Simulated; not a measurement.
# SiC/AlN/NbC: a contact from a semiconductor to a metal, part 2 of 5

Wanted: barrier heights, local density of states and T(E) for SiC/AlN/NbC. The semiconductor is SiC zinc blende(111), undoped, with its far face capped by hydrogen, and the metal is NbC rock salt(111), with AlN zinc blende(111) between them (whole bilayers). After relaxation the nearest pair at the metal is Nb–Al at 3.16 Å, at a slant. The common net has a side of 3.104 Å, which strains the semiconductor by +0.2 %, the layer between by -0.2 % and the metal by -2.5 %, against typed lattice constants near PBE's. The first steps treat the bulk crystals alone.

PBE DFT, plane waves, PAW files (the session's first sound run).

So far: Starting point; The strained electrode, electrode SiC zinc blende(111).

## 3. The strained electrode, electrode NbC rock salt(111)

System of this step: NbC. The structure is trigonal, space group R-3m (No. 166). Conventional cell: a = 3.104 Å, b = 3.104 Å, c = 7.928 Å, α = 90.00°, β = 90.00°, γ = 120.00°. Nearest to Nb lie 6 C at 2.23 Å. C has 6 Nb at 2.23 Å nearest. Farther neighbours are not listed.

The electrode is held to the junction's net and relaxed along the normal; its spacing is used for the ideal lead layers.

Input file input.yaml:

```yaml
crystal:
  lattice:
    - [3.104, 0.0, 0.0]
    - [-1.552, 2.6881428533, 0.0]
    - [0.0, 0.0, 7.9279373648]
  atoms:
    - { symbol: Nb, position: [0.0, 0.0, 0.0] }
    - { symbol: C, position: [0.3333333333, 0.6666666667, 0.1666666667] }
    - { symbol: Nb, position: [0.6666666667, 0.3333333333, 0.3333333333] }
    - { symbol: C, position: [0.0, 0.0, 0.5] }
    - { symbol: Nb, position: [0.3333333333, 0.6666666667, 0.6666666667] }
    - { symbol: C, position: [0.6666666667, 0.3333333333, 0.8333333333] }
kpoints:
  mp_grid: { grid: [12, 12, 4] }
scf:
  occupations: { method: fermi_dirac, width: 0.1 }
  max_iter: 150
hamiltonian:
  xc: pbe
relax:
  f_tol: 0.01
  max_steps: 40
  cell: { fix: [a, b, angles] }
```

The run is started by

```console
> dft run input.yaml --threads 4 --pin off --max-ram 16384MiB --backend cpu --events-out ev --progress --plain --runs-dir out
```

Numbers of over 12 decimals in the logs are rounded to 6 here.

What it wrote:

```text
[...]
Crystal: 6 atoms, lattice volume = 66.151 Å³
Basis set: ecut = 420 eV, 1275 PW (Γ), exchange–correlation on 48×48×108 points (8 copies of the dense FFT grid, shifted against one another)
Bands: 32, of which v1, the nominal top of the filled ones, is band 26 counted from 1 (25 counted from 0)
Symmetry: 36 space group operations
[...]
k-points: 69 of 576
[...]
SCF iter   1: F=—  HF=-14412.864469 eV  |F-HF|=—  |Δ(HF+E_count)|=         —  Δρ=3.95e-3  dr2=1.27e-2  ethr=1.77e-3  ⟨swp⟩=5.0  Hψ=8841  notcnv=0
[...]
SCF iter   6: F=-14412.861107 eV  HF=-14412.861107 eV  |F-HF|=8.86e-10  |Δ(HF+E_count)|=   1.28e-8  Δρ=1.99e-6  dr2=2.61e-9  ethr=9.75e-11  ⟨swp⟩=1.8  Hψ=6885  notcnv=0
SCF 1 converged in 6 iterations: F = -14412.861107 eV  dr2 = 2.61e-9
[...]
relax step   1: F+E_penalty+E_count = -14412.86110728 eV  Δ(F+E_penalty+E_count) = +0.000e0 eV  max|allowed force component| = 5.656e-26 eV/Å  Δτ_max = 0.0000 Å  P = +7.300 GPa  Ω = 66.151 Å³  fix = [a, b, alpha, beta, gamma]  reactions: a +12.368, b +12.368 GPa  (6 SCF iters, dr2 threshold 1.00e-7 eV, accepted)
Crystal: 6 atoms, lattice volume = 65.532 Å³
Basis set: ecut = 420 eV, 1263 PW (Γ), exchange–correlation on 48×48×108 points (8 copies of the dense FFT grid, shifted against one another)
[...]
SCF iter   5: F=-14412.862764 eV  HF=-14412.862764 eV  |F-HF|=4.13e-10  |Δ(HF+E_count)|=   1.00e-7  Δρ=4.94e-6  dr2=1.17e-8  ethr=1.18e-9  ⟨swp⟩=4.0  Hψ=6560  notcnv=0
SCF 2 converged in 5 iterations: F = -14412.862764 eV  dr2 = 1.17e-8
relax step   2: F+E_penalty+E_count = -14412.86276350 eV  Δ(F+E_penalty+E_count) = -1.656e-3 eV  max|allowed force component| = 1.821e-26 eV/Å  Δτ_max = 0.0000 Å  P = +10.443 GPa  Ω = 65.532 Å³  energy of the carried Pulay correction = +9.294e-4 eV  fix = [a, b, alpha, beta, gamma]  reactions: a +14.418, b +14.418 GPa  (5 SCF iters, dr2 threshold 6.00e-7 eV, accepted)
Crystal: 6 atoms, lattice volume = 65.821 Å³
[...]
SCF iter   4: F=-14412.864550 eV  HF=-14412.864550 eV  |F-HF|=8.40e-9  |Δ(HF+E_count)|=   5.39e-7  Δρ=1.71e-5  dr2=1.19e-7  ethr=1.18e-9  ⟨swp⟩=2.9  Hψ=9006  notcnv=0
SCF 3 converged in 4 iterations: F = -14412.864550 eV  dr2 = 1.19e-7
relax step   3: F+E_penalty+E_count = -14412.86455037 eV  Δ(F+E_penalty+E_count) = -1.787e-3 eV  max|allowed force component| = 5.896e-26 eV/Å  Δτ_max = 0.0000 Å  P = +8.953 GPa  Ω = 65.821 Å³  energy of the carried Pulay correction = +4.933e-4 eV  fix = [a, b, alpha, beta, gamma]  reactions: a +13.443, b +13.443 GPa  (4 SCF iters, dr2 threshold 6.00e-7 eV, accepted)
[...]
SCF iter   5: F=-14412.864096 eV  HF=-14412.864096 eV  |F-HF|=7.28e-12  |Δ(HF+E_count)|=  8.55e-11  Δρ=8.52e-8  dr2=2.54e-12  ethr=1.00e-12  ⟨swp⟩=4.0  Hψ=6781  notcnv=0
SCF 4 converged in 5 iterations: F = -14412.864096 eV  dr2 = 2.54e-12
relax step   4: F+E_penalty+E_count = -14412.86409556 eV  Δ(F+E_penalty+E_count) = +4.548e-4 eV  max|allowed force component| = 1.121e-26 eV/Å  Δτ_max = 0.0000 Å  P = +8.945 GPa  Ω = 65.821 Å³  fix = [a, b, alpha, beta, gamma]  reactions: a +13.438, b +13.438 GPa  stress off target by 4.18e-2 GPa on what of the cell is left free  SCF on the basis re-selected at this cell (its energy is not comparable with the rows above)  (5 SCF iters)
[...]
SCF converged after 5 iterations
Free energy (F): -14412.864096 eV
[...]
Internal energy: -14412.788607 eV  (E = F + TS)
E sigma→0 (E₀):  -14412.826351 eV
Entropy (-TS):   -0.075488 eV (-12.581 meV/atom)
Fermi energy:    19.168094 eV
[...]
--- Stress (GPa, compression-positive) ---
       13.438406      -0.000000       0.000000
       -0.000000      13.438406       0.000000
        0.000000       0.000000      -0.041839
  P = ⅓ Tr σ = 8.9450 GPa (89.450 kbar)
--- Relaxed structure (3 steps of the walk, 3 accepted, 1 SCFs on fresh bases) ---
[...]
cell:  # Å, volume = 65.8215 Å³
    - [3.104000, 0, 0]
    - [-1.552000, 2.688143, 0]
    - [0, 0, 7.888484]
  atoms:
    - { symbol: Nb, position: [0, 0, 0] }
    - { symbol: C, position: [0.333333, 0.666667, 0.166667] }
    - { symbol: Nb, position: [0.666667, 0.333333, 0.333333] }
    - { symbol: C, position: [0, 0, 0.500000] }
    - { symbol: Nb, position: [0.333333, 0.666667, 0.666667] }
    - { symbol: C, position: [0.666667, 0.333333, 0.833333] }
```

The job ended after 5.3 s (4 threads of Arm Neoverse V2, shared host; peak memory 0.44 GiB).

The steps of the relaxation:

| step | energy less that of the first step (eV) | largest force component (eV/Å) | pressure (GPa) | volume (Å³) |
| --- | --- | --- | --- | --- |
| 1 | 0.0000 | 0.0000 | 7.30 | 66.15 |
| 2 | -0.0017 | 0.0000 | 10.44 | 65.53 |
| 3 | -0.0034 | 0.0000 | 8.95 | 65.82 |
| 4* | -0.0030 | 0.0000 | 8.94 | 65.82 |

Relaxation steps marked * repeat the geometry before them on a plane-wave basis chosen anew for their cell, so energy and pressure can jump there.

The run keeps the 36 symmetry operations that it works with, so distortions that break them were not tested.

| conventional cell, symmetrised | before | after | change |
| --- | --- | --- | --- |
| a (Å) | 3.104 | 3.104 | -0.0 % |
| b (Å) | 3.104 | 3.104 | -0.0 % |
| c (Å) | 7.928 | 7.888 | -0.5 % |
| volume (Å³/atom) | 11.03 | 10.97 | -0.5 % |

The relaxed structure:

```xyz
6
Lattice="3.1040 0.0000 0.0000 -1.5520 2.6881 0.0000 0.0000 0.0000 7.8885" Properties=species:S:1:pos:R:3 pbc="T T T"
Nb    0.0000    0.0000    0.0000
C     0.0000    1.7921    1.3147
Nb    1.5520    0.8960    2.6295
C     0.0000    0.0000    3.9442
Nb    0.0000    1.7921    5.2590
C     1.5520    0.8960    6.5737
```

Numbers from this step:

```
free energy  : -14412.8641 eV
Fermi energy : 19.17 eV
pressure     : 8.945 GPa
```

The cell shrank by 0.5 % in volume.

## 4. Relaxing the interfaces

System of this step: SiC/AlN/NbC. The cell holds 18 atoms: 5 C, 3 Si, 3 N, 3 Al, 3 Nb and 1 H. Cell: a = 3.104 Å, b = 3.104 Å, c = 36.841 Å, α = 90.0°, β = 90.0°, γ = 120.0°. Vacuum lies along c.

The bonds at the contact set its dipole, and with it the barrier heights, so the interface is relaxed first in a short slab. The dipole correction removes the field between the unlike outer faces.

Input file input.yaml:

```yaml
crystal:
  lattice:
    - [3.104, 0.0, 0.0]
    - [-1.552, 2.6881428533, 0.0]
    - [0.0, 0.0, 36.8413562026]
  atoms:
    - { symbol: C, position: [0.0, 0.0, 0.2171472721] }
    - { symbol: Si, position: [0.33333333, 0.66666667, 0.234280642] }
    - { symbol: C, position: [0.33333333, 0.66666667, 0.2856807517] }
    - { symbol: Si, position: [0.66666667, 0.33333333, 0.3028141216] }
    - { symbol: C, position: [0.66666667, 0.33333333, 0.3542142313] }
    - { symbol: Si, position: [0.0, 0.0, 0.3713476012] }
    - { symbol: "N", position: [0.0, 0.0, 0.422105776] }
    - { symbol: Al, position: [0.33333333, 0.66666667, 0.4393723516] }
    - { symbol: "N", position: [0.33333333, 0.66666667, 0.4911720783] }
    - { symbol: Al, position: [0.66666667, 0.33333333, 0.5084386538] }
    - { symbol: "N", position: [0.66666667, 0.33333333, 0.5602383805] }
    - { symbol: Al, position: [0.0, 0.0, 0.5775049561] }
    - { symbol: Nb, position: [0.33333333, 0.66666667, 0.6393918969] }
    - { symbol: C, position: [0.66666667, 0.33333333, 0.6752571046] }
    - { symbol: Nb, position: [0.0, 0.0, 0.7111223124] }
    - { symbol: C, position: [0.33333333, 0.66666667, 0.7469875201] }
    - { symbol: Nb, position: [0.66666667, 0.33333333, 0.7828527279] }
    - { symbol: H, position: [0.0, 0.0, 0.1872895222] }
kpoints:
  mp_grid: { grid: [8, 8, 1] }
scf:
  occupations: { method: fermi_dirac, width: 0.1 }
  max_iter: 150
hamiltonian:
  xc: pbe
efield:
  axis: 3
  dipole_correction: true
relax:
  f_tol: 0.04
  max_steps: 60
output:
  forces: true
```

What it wrote:

```text
[...]
Crystal: 18 atoms, lattice volume = 307.404 Å³
Basis set: ecut = 420 eV, 5967 PW (Γ), exchange–correlation on 48×48×500 points (8 copies of the dense FFT grid, shifted against one another)
Bands: 66, of which v1, the nominal top of the filled ones, is band 48 counted from 1 (47 counted from 0)
Symmetry: 6 space group operations
[...]
k-points: 10 of 64 (time reversal used)
[...]
SCF iter   1: F=—  HF=-19609.024867 eV  |F-HF|=—  |Δ(HF+E_count)|=         —  Δρ=8.25e-3  dr2=1.15e1  ethr=1.77e-3  p=-0.065 e·Å  D=-3.85e-2 V/Å  ΔV_dip=1.42 eV  dr2_dipole=6.64e0  V_vac-E_F(+/−)=4.70/3.27 eV  ⟨swp⟩=10.0  Hψ=3655  notcnv=0  defer=17
efield: sawtooth ramp at fractional position 0.9351 (placed from the atoms, in the widest stretch of the axis that holds none; the zero of the levels goes with the place), width 0.1000; the density the first Hamiltonian is built on has a dipole p = -0.065 e·Å; the dipole correction subtracts the counter field D = -3.85e-2 V/Å, which shifts the + side's vacuum level by +1.42 eV against the − side's; the planar-averaged density in the ramp window peaks in size at 1.0e-4 e/Å³
[...]
SCF iter   2: F=—  HF=-19819.981227 eV  |F-HF|=—  |Δ(HF+E_count)|=    2.11e2  Δρ=2.69e-1  dr2=3.95e4  ethr=1.77e-3  p=-0.866 e·Å  D=-5.10e-1 V/Å  ΔV_dip=18.78 eV  dr2_dipole=4.48e4  V_vac-E_F(+/−)=13.24/-5.54 eV  ⟨swp⟩=33.2  Hψ=12914  notcnv=0  defer=49  recentre
[...]
SCF iter  16: F=-19608.650273 eV  HF=-19608.650304 eV  |F-HF|=3.12e-5  |Δ(HF+E_count)|=   3.81e-7  Δρ=2.25e-5  dr2=1.81e-5  ethr=4.17e-8  p=-0.114 e·Å  D=-6.68e-2 V/Å  ΔV_dip=2.46 eV  dr2_dipole=1.46e-5  V_vac-E_F(+/−)=4.67/2.21 eV  ⟨swp⟩=4.1  Hψ=2580  notcnv=0
WARN: efield: at this solve's end the planar-averaged density reaches 5.26e-5 e/Å³ inside the ramp window [0.9079, 0.0622] (bound 1e-5 e/Å³); the window's nearer edge stands 4.61 Å from this solve's nearest atom along the axis. Its work functions, free energy, forces, stress, dipole, levels and responses can be off, and this figure does not tell by how much. A short vacuum, a low `basis.ecutwfc` or `basis.ecutrho_ratio` and negative occupations (`scf.occupations.method`) can put density there. See the manual's quickstart, § The vacuum guard
SCF 1 converged in 16 iterations: F = -19608.650273 eV  dr2 = 1.81e-5
[...]
relax step   1: F+E_penalty+E_count = -19608.65027288 eV  Δ(F+E_penalty+E_count) = +0.000e0 eV  max|allowed force component| = 2.714e0 eV/Å  Δτ_max = 0.0000 Å  (16 SCF iters, dr2 threshold 4.00e-5 eV, accepted)
[...]
SCF iter   1: F=—  HF=-19609.265776 eV  |F-HF|=—  |Δ(HF+E_count)|=         —  Δρ=1.11e-2  dr2=1.55e0  ethr=1.63e-3  p=-0.114 e·Å  D=-6.68e-2 V/Å  ΔV_dip=2.46 eV  dr2_dipole=5.05e-2  V_vac-E_F(+/−)=4.66/2.20 eV  ⟨swp⟩=1.2  Hψ=3196  notcnv=0  defer=28
efield: sawtooth ramp at fractional position 0.9351 (handed on by an earlier solve), width 0.1000; the density the first Hamiltonian is built on has a dipole p = -0.114 e·Å; the dipole correction subtracts the counter field D = -6.68e-2 V/Å, which shifts the + side's vacuum level by +2.46 eV against the − side's; the planar-averaged density in the ramp window peaks in size at 3.7e-5 e/Å³
[...]
SCF iter   2: F=—  HF=-19609.189337 eV  |F-HF|=—  |Δ(HF+E_count)|=   7.64e-2  Δρ=6.55e-3  dr2=5.49e-1  ethr=1.61e-3  p=-0.142 e·Å  D=-8.36e-2 V/Å  ΔV_dip=3.08 eV  dr2_dipole=4.82e-2  V_vac-E_F(+/−)=4.67/1.59 eV  ⟨swp⟩=3.7  Hψ=1137  notcnv=0  defer=28
[...]
SCF iter   6: F=-19609.126233 eV  HF=-19609.126223 eV  |F-HF|=1.05e-5  |Δ(HF+E_count)|=   4.58e-5  Δρ=6.94e-5  dr2=1.46e-5  ethr=1.04e-7  p=-0.120 e·Å  D=-7.08e-2 V/Å  ΔV_dip=2.61 eV  dr2_dipole=3.14e-7  V_vac-E_F(+/−)=4.66/2.05 eV  ⟨swp⟩=3.2  Hψ=2567  notcnv=0
[...]
SCF 2 converged in 6 iterations: F = -19609.126233 eV  dr2 = 1.46e-5
relax step   2: F+E_penalty+E_count = -19609.12623301 eV  Δ(F+E_penalty+E_count) = -4.760e-1 eV  max|allowed force component| = 9.337e-1 eV/Å  Δτ_max = 0.1946 Å  (6 SCF iters, dr2 threshold 1.00e-4 eV, accepted)
SCF iter   1: F=—  HF=-19609.538273 eV  |F-HF|=—  |Δ(HF+E_count)|=         —  Δρ=1.57e-2  dr2=6.24e0  ethr=3.10e-3  p=-0.120 e·Å  D=-7.08e-2 V/Å  ΔV_dip=2.61 eV  dr2_dipole=6.76e-1  V_vac-E_F(+/−)=4.66/2.05 eV  ⟨swp⟩=5.6  Hψ=2194  notcnv=0  defer=21
[...]
SCF iter   7: F=-19609.254103 eV  HF=-19609.254103 eV  |F-HF|=1.48e-7  |Δ(HF+E_count)|=   1.19e-5  Δρ=5.27e-5  dr2=1.09e-5  ethr=5.68e-8  p=-0.124 e·Å  D=-7.28e-2 V/Å  ΔV_dip=2.68 eV  dr2_dipole=1.11e-6  V_vac-E_F(+/−)=4.66/1.98 eV  ⟨swp⟩=5.0  Hψ=2304  notcnv=0
[...]
SCF 3 converged in 7 iterations: F = -19609.254103 eV  dr2 = 1.09e-5
relax step   3: F+E_penalty+E_count = -19609.25410335 eV  Δ(F+E_penalty+E_count) = -1.279e-1 eV  max|allowed force component| = 5.439e-1 eV/Å  Δτ_max = 0.1923 Å  (7 SCF iters, dr2 threshold 5.45e-5 eV, accepted)
[...]
relax step   4: F+E_penalty+E_count = -19609.25701158 eV  Δ(F+E_penalty+E_count) = -2.908e-3 eV  max|allowed force component| = 5.444e-1 eV/Å  Δτ_max = 0.0931 Å  (6 SCF iters, dr2 threshold 3.50e-5 eV, accepted)
[...]
relax step   5: F+E_penalty+E_count = -19609.27802552 eV  Δ(F+E_penalty+E_count) = -2.101e-2 eV  max|allowed force component| = 1.034e-1 eV/Å  Δτ_max = 0.0505 Å  (5 SCF iters, dr2 threshold 1.00e-4 eV, accepted)
SCF iter   1: F=—  HF=-19609.278909 eV  |F-HF|=—  |Δ(HF+E_count)|=         —  Δρ=6.64e-4  dr2=1.51e-2  ethr=1.53e-4  p=-0.122 e·Å  D=-7.19e-2 V/Å  ΔV_dip=2.65 eV  dr2_dipole=2.56e-3  V_vac-E_F(+/−)=4.64/2.00 eV  ⟨swp⟩=2.6  Hψ=978  notcnv=0  defer=32
[...]
SCF iter   7: F=-19609.278301 eV  HF=-19609.278300 eV  |F-HF|=1.11e-8  |Δ(HF+E_count)|=   2.12e-7  Δρ=2.38e-6  dr2=2.92e-8  ethr=1.04e-10  p=-0.122 e·Å  D=-7.17e-2 V/Å  ΔV_dip=2.64 eV  dr2_dipole=4.45e-11  V_vac-E_F(+/−)=4.64/2.00 eV  ⟨swp⟩=5.2  Hψ=2316  notcnv=0
[...]
SCF 6 converged in 7 iterations: F = -19609.278301 eV  dr2 = 2.92e-8
relax step   6: F+E_penalty+E_count = -19609.27830051 eV  Δ(F+E_penalty+E_count) = -2.750e-4 eV  max|allowed force component| = 2.248e-2 eV/Å  Δτ_max = 0.0066 Å  (7 SCF iters, accepted)
SCF converged after 7 iterations
Free energy (F): -19609.278301 eV
[...]
Internal energy: -19609.138040 eV  (E = F + TS)
E sigma→0 (E₀):  -19609.208170 eV
Entropy (-TS):   -0.140260 eV (-7.792 meV/atom)
Fermi energy:    6.968347 eV
Dipole field:    D = -0.071707 V/Å  (p = -0.121818 e·Å, saw-weighted, corrected)
Work function:   Φ+ = 4.6445 eV   Φ− = 2.0039 eV
Levels:          The Fermi level and band energies are counted from a zero that moves with the ramp; work functions are not
Vacuum region:   at the solve's end the planar-averaged density reaches 6.52e-5 e/Å³ inside the ramp window [0.9079, 0.0622] (bound 1e-5 e/Å³)
[...]
--- Forces (eV/Å), atoms counted from 1 ---
  atom   1  C      0.00000000    -0.00000000    -0.00259555
  atom   2  Si    -0.00000000     0.00000000     0.00152058
  atom   3  C      0.00000000    -0.00000000    -0.00397941
  atom   4  Si     0.00000000     0.00000000     0.00458283
  atom   5  C      0.00000000    -0.00000000     0.00315818
  atom   6  Si     0.00000000     0.00000000    -0.00144979
  atom   7  N      0.00000000    -0.00000000     0.01221785
  atom   8  Al     0.00000000     0.00000000    -0.02247747
  atom   9  N      0.00000000    -0.00000000     0.00275491
  atom  10  Al     0.00000000     0.00000000     0.01154397
  atom  11  N      0.00000000    -0.00000000    -0.00187013
  atom  12  Al     0.00000000     0.00000000     0.00317592
  atom  13  Nb     0.00000000    -0.00000000    -0.00747749
  atom  14  C      0.00000000     0.00000000    -0.00452176
  atom  15  Nb    -0.00000000    -0.00000000     0.00734683
  atom  16  C      0.00000000    -0.00000000     0.00187956
  atom  17  Nb    -0.00000000     0.00000000    -0.00424593
  atom  18  H      0.00000000     0.00000000     0.00055764
  max |Σ_I F_I| component: 1.21e-4 eV/Å
--- Relaxed structure (6 steps of the walk, 6 accepted, 0 SCFs on fresh bases) ---
  F+E_penalty+E_count = -19609.27830051 eV   max|allowed force component| = 2.248e-2 eV/Å
  atoms:
    - { symbol: C, position: [-9.966830530559251e-19, 0, 0.216492] }
    - { symbol: Si, position: [0.333333, 0.666667, 0.232582] }
    - { symbol: C, position: [0.333333, 0.666667, 0.284105] }
    - { symbol: Si, position: [0.666667, 0.333333, 0.300929] }
    - { symbol: C, position: [0.666667, 0.333333, 0.352754] }
    - { symbol: Si, position: [-3.592097013185726e-18, 0, 0.368987] }
    - { symbol: N, position: [-6.538846976372237e-18, 0, 0.417808] }
    - { symbol: Al, position: [0.333333, 0.666667, 0.436808] }
    - { symbol: N, position: [0.333333, 0.666667, 0.487117] }
    - { symbol: Al, position: [0.666667, 0.333333, 0.506131] }
    - { symbol: N, position: [0.666667, 0.333333, 0.556638] }
    - { symbol: Al, position: [-6.669099861671436e-19, 0, 0.577067] }
    - { symbol: Nb, position: [0.333333, 0.666667, 0.647741] }
    - { symbol: C, position: [0.666667, 0.333333, 0.680221] }
    - { symbol: Nb, position: [8.752201352676285e-18, 0, 0.716874] }
    - { symbol: C, position: [0.333333, 0.666667, 0.753590] }
    - { symbol: Nb, position: [0.666667, 0.333333, 0.784907] }
    - { symbol: H, position: [-1.2525000551759694e-18, 0, 0.186466] }
```

It took 31 s on 4 threads; peak memory 0.83 GiB.

Step by step:

| step | energy less that of the first step (eV) | largest force component (eV/Å) |
| --- | --- | --- |
| 1 | 0.0000 | 2.7136 |
| 2 | -0.4760 | 0.9337 |
| 3 | -0.6038 | 0.5439 |
| 4 | -0.6067 | 0.5444 |
| 5 | -0.6278 | 0.1034 |
| 6 | -0.6280 | 0.0225 |

The run keeps the 6 symmetry operations that it works with, so distortions that break them were not tested.

The atoms that moved most (Å):

| atom | dx | dy | dz | length |
| --- | --- | --- | --- | --- |
| Nb13 | 0.000 | 0.000 | 0.308 | 0.308 |
| C16 | 0.000 | 0.000 | 0.243 | 0.243 |
| Nb15 | 0.000 | 0.000 | 0.212 | 0.212 |
| C14 | 0.000 | 0.000 | 0.183 | 0.183 |
| N7 | 0.000 | 0.000 | -0.158 | 0.158 |
| N9 | 0.000 | 0.000 | -0.149 | 0.149 |
| N11 | 0.000 | 0.000 | -0.133 | 0.133 |
| Al8 | 0.000 | 0.000 | -0.094 | 0.094 |

This step gave:

```yaml
free_energy: -19609.2783 eV
fermi_energy: 6.968 eV
```

The largest force component on a free atom ends at 0.022 eV/Å. At one or more of this run's solves the program warned of density in the dipole ramp over its bound, where dipole, forces and levels can be off.

(Continued in part 3 of 5.)

[Logs are printed without paths, hosts, clocks, repeated set-up lines and the standing remarks that a program may print on its own settings, such as how far it seeks lower states.]

[Hosts, paths, dates, database ids (printed as entryN), source tags and the programs' standing remarks are cut or masked in the printed files.]
